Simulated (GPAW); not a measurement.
# Collinear magnetic orders of Co3 Ru6 Co3 0001 with GPAW, part 2 of 2

Does Co3 Ru6 Co3 0001 prefer parallel or opposed moments, or none?

GPAW 26.7.0; PBE; plane waves with GPAW's PAW setups, scalar-relativistic.

So far. Step 2 (Start 1: ferro ++++++): After 64 cycles the largest moment stands at 1.82 μB.

## (3) Order 2, typed as antiferro +++---

An opposed order shows whether the pairs that it reverses prefer unlike signs.

The input, order2.py:

```python
import json
import numpy as np
from ase import Atoms
from ase.parallel import paropen, parprint
from gpaw import GPAW

atoms = Atoms(['Co', 'Co', 'Co', 'Ru', 'Ru', 'Ru', 'Ru', 'Ru', 'Ru', 'Co', 'Co', 'Co'],
    cell=[[2.706, 0.0, 0.0],
         [-1.353, 2.343465, 0.0],
         [0.0, 0.0, 33.6198]],
    scaled_positions=[[0.0, 0.0, 0.178466],
         [0.333333, 0.666667, 0.230531],
         [0.0, 0.0, 0.282595],
         [0.333333, 0.666667, 0.340523],
         [0.0, 0.0, 0.404314],
         [0.333333, 0.666667, 0.468105],
         [0.0, 0.0, 0.531895],
         [0.333333, 0.666667, 0.595686],
         [0.0, 0.0, 0.659477],
         [0.333333, 0.666667, 0.717405],
         [0.0, 0.0, 0.769469],
         [0.333333, 0.666667, 0.821534]],
    pbc=True,
    magmoms=[1.8, 1.8, 1.8, 0.0, 0.0, 0.0, 0.0, 0.0, 0.0, -1.8, -1.8, -1.8])
atoms.calc = GPAW(mode={'name': 'pw', 'ecut': 450},
    xc='PBE',
    kpts={'size': (20, 20, 1), 'gamma': True},
    occupations={'name': 'fermi-dirac', 'width': 0.05},
    convergence={'density': 1e-05, 'energy': 1e-05},
    maxiter=250,
    mixer={'name': 'pulay', 'beta': 0.03, 'nmaxold': 8, 'weight': 100},
    symmetry={'tolerance': 1e-4},
    txt='order2.txt')
e = atoms.get_potential_energy(force_consistent=True)
res = {'free_energy': e, 'energy_sigma0': atoms.get_potential_energy(), 'fermi_energy': atoms.calc.get_fermi_level()}
res['moments'] = atoms.get_magnetic_moments().tolist()
res['total'] = atoms.get_magnetic_moment()
parprint('site moments (muB):', np.round(res['moments'], 3))
parprint(f"total moment: {res['total']:.3f} muB")
parprint(f'free energy: {e:.6f} eV')
atoms.calc.write('order2.gpw')
with paropen('results.json', 'w') as f:
    json.dump(res, f)
```

On the command line:

```sh
> OMP_NUM_THREADS=1 mpirun -n 8 gpaw python order2.py > order2.log
```

Numbers of over 12 decimals in the logs are rounded to 6 here.

The program printed:

```text
site moments (muB): [ 1.824  1.718  1.343 -0.009 -0.033  0.014 -0.014  0.033  0.009 -1.343
 -1.718 -1.824]
total moment: 0.000 muB
free energy: -102.078488 eV

--- order2.txt ---
Input parameters:
  mode=PW(ecut=450),
  convergence={'density': 1e-05, 'energy': 1e-05},
  kpts=MonkhorstPack(size=(20, 20, 1), gamma=True),
  maxiter=250,
  mixer=Pulay(name='pulay', nmaxold=8, beta=0.03, weight=100, sigma=0.015, g_ss=None),
  occupations=Occupations(name='fermi-dirac', width=0.05),
  symmetry=Symmetry(tolerance=0.0001),
  xc=XC(name='PBE')

Diagonalizing LCAO Hamiltonian
Converting LCAO to pw mode

        Co

       Co

        Co

       Ru

        Ru

       Ru

        Ru

       Ru

        Ru

       Co

        Co

       Co

Atoms  # Å, Bohr magnetons
|    | symbol |         x |        y |         z |    initial magnetic moments |
|----|--------|-----------|----------|-----------|-----------------------------|
|  0 |     Co |  0.000000 | 0.000000 |  5.999991 | ( 0.0000,  0.0000,  1.8000) |
|  1 |     Co | -0.000001 | 1.562311 |  7.750406 | ( 0.0000,  0.0000,  1.8000) |
|  2 |     Co |  0.000000 | 0.000000 |  9.500787 | ( 0.0000,  0.0000,  1.8000) |
|  3 |     Ru | -0.000001 | 1.562311 | 11.448315 | ( 0.0000,  0.0000,  0.0000) |
|  4 |     Ru |  0.000000 | 0.000000 | 13.592956 | ( 0.0000,  0.0000,  0.0000) |
|  5 |     Ru | -0.000001 | 1.562311 | 15.737596 | ( 0.0000,  0.0000,  0.0000) |
|  6 |     Ru |  0.000000 | 0.000000 | 17.882204 | ( 0.0000,  0.0000,  0.0000) |
|  7 |     Ru | -0.000001 | 1.562311 | 20.026844 | ( 0.0000,  0.0000,  0.0000) |
|  8 |     Ru |  0.000000 | 0.000000 | 22.171485 | ( 0.0000,  0.0000,  0.0000) |
|  9 |     Co | -0.000001 | 1.562311 | 24.119013 | ( 0.0000,  0.0000, -1.8000) |
| 10 |     Co |  0.000000 | 0.000000 | 25.869394 | ( 0.0000,  0.0000, -1.8000) |
| 11 |     Co | -0.000001 | 1.562311 | 27.619809 | ( 0.0000,  0.0000, -1.8000) |

Unit cell  # Å
| periodic |         x |        y |         z |   lengths |     angles |
|----------|-----------|----------|-----------|-----------|------------|
|      yes |  2.706000 | 0.000000 |  0.000000 |  2.706000 |  90.000000 |
|      yes | -1.353000 | 2.343465 |  0.000000 |  2.706000 |  90.000000 |
|      yes |  0.000000 | 0.000000 | 33.619800 | 33.619800 | 119.999997 |

Number of symmetries: 6

BZ-sampling:
  Number of BZ points: 400
  Number of IBZ points: 44

  Monkhorst-Pack size: [20, 20, 1]
  Monkhorst-Pack shift: [0.025, 0.025, 0.0]

Plane wave coefficients: 4689
Cutoff: 450.000000 eV

Spin-components: 2 (collinear spins)
Bands:           94
Projectors:      72
Spin-degeneracy: 1
Datatype:        complex128

Parallelization:
  kpt:    8
  domain: 1
  band:   1

Density:
  Valence electrons: 150.0
  Components: 2
  Grid points: [ 14  14 168]
  Charge: 0.0  # |e|

Potential:
  Grid points: [ 14  14 168]

[... setups left out ...]
Reference energy: -966887.009332  # eV

eigensolver:
  PPCG
  Converge bands: occupied
  niter=2

density mixing:
  Pulay-Mixer
  Linear mixing parameters: 0.03
  Old densities: 8
  Fourier metric: weight=100, sigma=0.015

occupation numbers:
  Fermi-Dirac:
    width: 0.0500  # eV

poisson solver:
  ecut: 3600.000000  # eV

xc functional:
  name: PBE with 2 nearest neighbor stencil

convergence criteria:
- Maximum integral of absolute [dens]ity change: 1e-05 electrons / valence electron
- Maximum [total energy] change in last 3 cyles: 1e-05 eV / valence electron
- Maximum integral of absolute [eigenst]ate change: 4e-08 eV^2 / valence electron
maximum number of iterations: 250

SCF iterations
|iter     |      energy | eigst |  dens |  magmom |
|---------|-------------|-------|-------|---------|
|iter:   1|       0s | -126.291848 | +0.33 |       |  +0.0000|
|iter:   2|      17s | -491.645478 | +1.46 | -0.63 |  +0.0001|
|iter:   3|      35s | -121.852264 | +0.40 | -0.38 |  +0.0003|
|iter:   4|      53s | -107.020792 | -0.34 | -0.79 |  +0.0001|
|iter:   5|      71s | -109.426385 | -1.15 | -1.09 |  +0.0085|
|iter:   6|      88s | -106.644153 | -1.65 | -0.87 |  +0.0008|
|iter:   7|     106s | -109.687647 | -1.31 | -1.03 |  +0.0035|
|iter:   8|     125s | -103.536413 | -1.29 | -0.96 |  +0.0090|
|iter:   9|     153s | -104.896673 | -1.71 | -1.25 |  +0.0136|
|iter:  10|     177s | -102.374610 | -1.52 | -1.12 |  +0.0155|
[... 50 iterations left out ...]
|iter:  61|    1104s | -102.026685c| -8.01c| -4.38 |  -0.0000|
|iter:  62|    1114s | -102.026686c| -8.21c| -4.48 |  -0.0000|
|iter:  63|    1123s | -102.026685c| -8.32c| -4.54 |  -0.0000|
|iter:  64|    1134s | -102.026685c| -8.55c| -4.59 |  -0.0000|
|iter:  65|    1143s | -102.026685c| -8.20c| -4.63 |  -0.0000|
|iter:  66|    1152s | -102.026685c| -8.38c| -4.72 |  -0.0000|
|iter:  67|    1160s | -102.026686c| -8.47c| -4.80 |  -0.0000|
|iter:  68|    1169s | -102.026686c| -8.10c| -4.86 |  +0.0000|
|iter:  69|    1179s | -102.026686c| -8.31c| -4.95 |  +0.0000|
|iter:  70|    1188s | -102.026686c| -8.57c| -5.02c|  +0.0000|

Converged in 70 steps
Energy contributions relative to reference atoms: (reference = -966887.009332)

Energy contributions:
  Kinetic:          38.836598
  Coulomb:         -51.580108
  Zero:              0.380971
  External:          0.000000
  Xc:              -89.612344
  Entropy:          -0.103604
  Spinorbit:         0.000000
  ----------------------------
  Free energy:    -102.078488
  Extrapolated:   -102.026686

dipole moment: (-40.841599, -34.511817, -0.000104)  # |e|*Ang

Total magnetic moment: (0.000000, 0.000000, 0.000006)

Local magnetic moments
|        x |        y |         z |
|----------|----------|-----------|
| 0.000000 | 0.000000 |  1.824224 |  # Co   0
| 0.000000 | 0.000000 |  1.718189 |  # Co   1
| 0.000000 | 0.000000 |  1.343287 |  # Co   2
| 0.000000 | 0.000000 | -0.008556 |  # Ru   3
| 0.000000 | 0.000000 | -0.032990 |  # Ru   4
| 0.000000 | 0.000000 |  0.013838 |  # Ru   5
| 0.000000 | 0.000000 | -0.013839 |  # Ru   6
| 0.000000 | 0.000000 |  0.032993 |  # Ru   7
| 0.000000 | 0.000000 |  0.008553 |  # Ru   8
| 0.000000 | 0.000000 | -1.343288 |  # Co   9
| 0.000000 | 0.000000 | -1.718188 |  # Co  10
| 0.000000 | 0.000000 | -1.824223 |  # Co  11

Fermi level: 7.053
Eigenvalues  # (at kpt = [-0.000, -0.000, 0.000])
| band index |      eig [eV] | occ [0-1] |      eig [eV] | occ [0-1] |
|------------|---------------|-----------|---------------|-----------|
|          0 |       -66.074 |     1.000 |       -66.074 |     1.000 |
|        ... |               |           |               |           |
|         74 |         6.361 |     1.000 |         6.361 |     1.000 |
|         75 |         6.437 |     1.000 |         6.437 |     1.000 |
|         76 |         6.561 |     1.000 |         6.561 |     1.000 |
|         77 |         6.561 |     1.000 |         6.561 |     1.000 |
|         78 |         6.799 |     0.994 |         6.799 |     0.994 |
|         79 |         6.909 |     0.947 |         6.909 |     0.947 |
|         80 |         6.909 |     0.947 |         6.909 |     0.947 |
|         81 |         7.041 |     0.562 |         7.041 |     0.562 |
|         82 |         7.362 |     0.002 |         7.362 |     0.002 |
|         83 |         7.362 |     0.002 |         7.362 |     0.002 |
|         84 |         7.575 |     0.000 |         7.575 |     0.000 |
|         85 |         7.669 |     0.000 |         7.669 |     0.000 |
|         86 |         7.669 |     0.000 |         7.669 |     0.000 |
|         87 |         7.953 |     0.000 |         7.953 |     0.000 |
|         88 |         7.953 |     0.000 |         7.953 |     0.000 |
|         89 |         8.035 |     0.000 |         8.035 |     0.000 |
|        ... |               |           |               |           |
|         93 |         8.218 |     0.000 |         8.218 |     0.000 |

No gap
No difference between direct/indirect transitions
```

It took 21 min on 8 MPI ranks of Intel Xeon at 2.50GHz (Skylake/Cascade Lake), shared host; peak memory 2.7 GiB.

Spin moment in the augmentation sphere by atom:

| atom | spin moment in the augmentation sphere (μB) |
| --- | --- |
| Co1 | 1.82 |
| Co2 | 1.72 |
| Co3 | 1.34 |
| Ru4 | -0.01 |
| Ru5 | -0.03 |
| Ru6 | 0.01 |
| Ru7 | -0.01 |
| Ru8 | 0.03 |
| Ru9 | 0.01 |
| Co10 | -1.34 |
| Co11 | -1.72 |
| Co12 | -1.82 |

Numbers from this step:

* magnetization: 0 μB
* final state: antiferromagnetic

It lies 0.626 meV a seeded atom over the first start, and its largest moment is 1.82 μB against 1.82 μB.

## (4) Run 3 (no spin polarisation)

A run without seeds gives the energy of the state without moments.

nospin.py is the script of step 3 with these lines changed:

```diff
@@ -22,4 +22,3 @@
          [0.333333, 0.666667, 0.821534]],
-    pbc=True,
-    magmoms=[1.8, 1.8, 1.8, 0.0, 0.0, 0.0, 0.0, 0.0, 0.0, -1.8, -1.8, -1.8])
+    pbc=True)
 atoms.calc = GPAW(mode={'name': 'pw', 'ecut': 450},
@@ -32,11 +31,7 @@
     symmetry={'tolerance': 1e-4},
-    txt='order2.txt')
+    txt='nospin.txt')
 e = atoms.get_potential_energy(force_consistent=True)
 res = {'free_energy': e, 'energy_sigma0': atoms.get_potential_energy(), 'fermi_energy': atoms.calc.get_fermi_level()}
-res['moments'] = atoms.get_magnetic_moments().tolist()
-res['total'] = atoms.get_magnetic_moment()
-parprint('site moments (muB):', np.round(res['moments'], 3))
-parprint(f"total moment: {res['total']:.3f} muB")
 parprint(f'free energy: {e:.6f} eV')
-atoms.calc.write('order2.gpw')
+atoms.calc.write('nospin.gpw')
 with paropen('results.json', 'w') as f:
```

On the command line:

```sh
> OMP_NUM_THREADS=1 mpirun -n 8 gpaw python nospin.py > nospin.log
```

The program printed:

```text
free energy: -100.578555 eV

--- nospin.txt ---
Input parameters:
  mode=PW(ecut=450),
  convergence={'density': 1e-05, 'energy': 1e-05},
  kpts=MonkhorstPack(size=(20, 20, 1), gamma=True),
  maxiter=250,
  mixer=Pulay(name='pulay', nmaxold=8, beta=0.03, weight=100, sigma=0.015, g_ss=None),
  occupations=Occupations(name='fermi-dirac', width=0.05),
  symmetry=Symmetry(tolerance=0.0001),
  xc=XC(name='PBE')

[...]
|        ... |               |           |
|         72 |         6.036 |     2.000 |
|         73 |         6.036 |     2.000 |
|         74 |         6.089 |     2.000 |
|         75 |         6.456 |     2.000 |
[...]
|         85 |         7.158 |     0.008 |
|         86 |         7.302 |     0.000 |
|         87 |         7.302 |     0.000 |
|        ... |               |           |
|         93 |         8.023 |     0.000 |

No gap
No difference between direct/indirect transitions

[key lines of the parts left out:]
Free energy:    -100.578555
Converged in 63 steps
dipole moment: (-40.816054, -34.541473, -0.000098)  # |e|*Ang
Fermi level: 6.880
```

It took 10 min on 8 MPI ranks; peak memory 2.4 GiB.

Numbers from this step:

* final state: non-magnetic (no spin polarisation)

It lies 251 meV a seeded atom over the first start.

## (5) Energies of the orders

These are free energies at a smearing of 0.05 eV, so its entropy term is in the differences. They are divided by the number of seeded atoms, so that cells of unlike size compare.

Orders:

| start | final state | typed order kept | energy over the lowest (meV a seeded atom) | largest site moment (μB) | net moment (μB a primitive cell) | mesh matched | CPU time (s) |
| --- | --- | --- | --- | --- | --- | --- | --- |
| ferro ++++++ | ferromagnetic | yes | 0 | 1.825 | 9.453 | yes | 9140 |
| antiferro +++--- | antiferromagnetic | yes | 0.626 | 1.824 | 0 | yes | 9201 |
| no spin polarisation | non-magnetic | - | 250.6 | 0 | 0 | yes | 4505 |

## (6) What came out

| Property | Result |
| --- | --- |
| lowest state found | ferromagnetic (typed ferro ++++++) |
| largest site moment | 1.82 μB |
| next state | antiferromagnetic, 0.626 meV a seeded atom higher |
| energy gained by spin polarisation | 251 meV a seeded atom |

In words: The lowest state found is ferromagnetic, reached from the start ferro ++++++, with moments up to 1.82 μB. The two lowest states lie so close that the mesh, the functional or spin–orbit coupling could swap them. This is the lowest of 3 finished starts, no proof of the ground state.

[Logs and program files are shortened in this print: banners, set-up blocks, solver, clock and traceback lines can be left out without a mark of their own.]

[Logs are printed without paths, hosts, clocks, repeated set-up lines and the standing remarks that a program may print on its own settings, such as how far it seeks lower states.]

[Hosts, paths, dates, database ids (printed as entryN), source tags and the programs' standing remarks are cut or masked in the printed files.]

[Where a cell is said to come from a database of computed structures, the database is the Materials Project.]
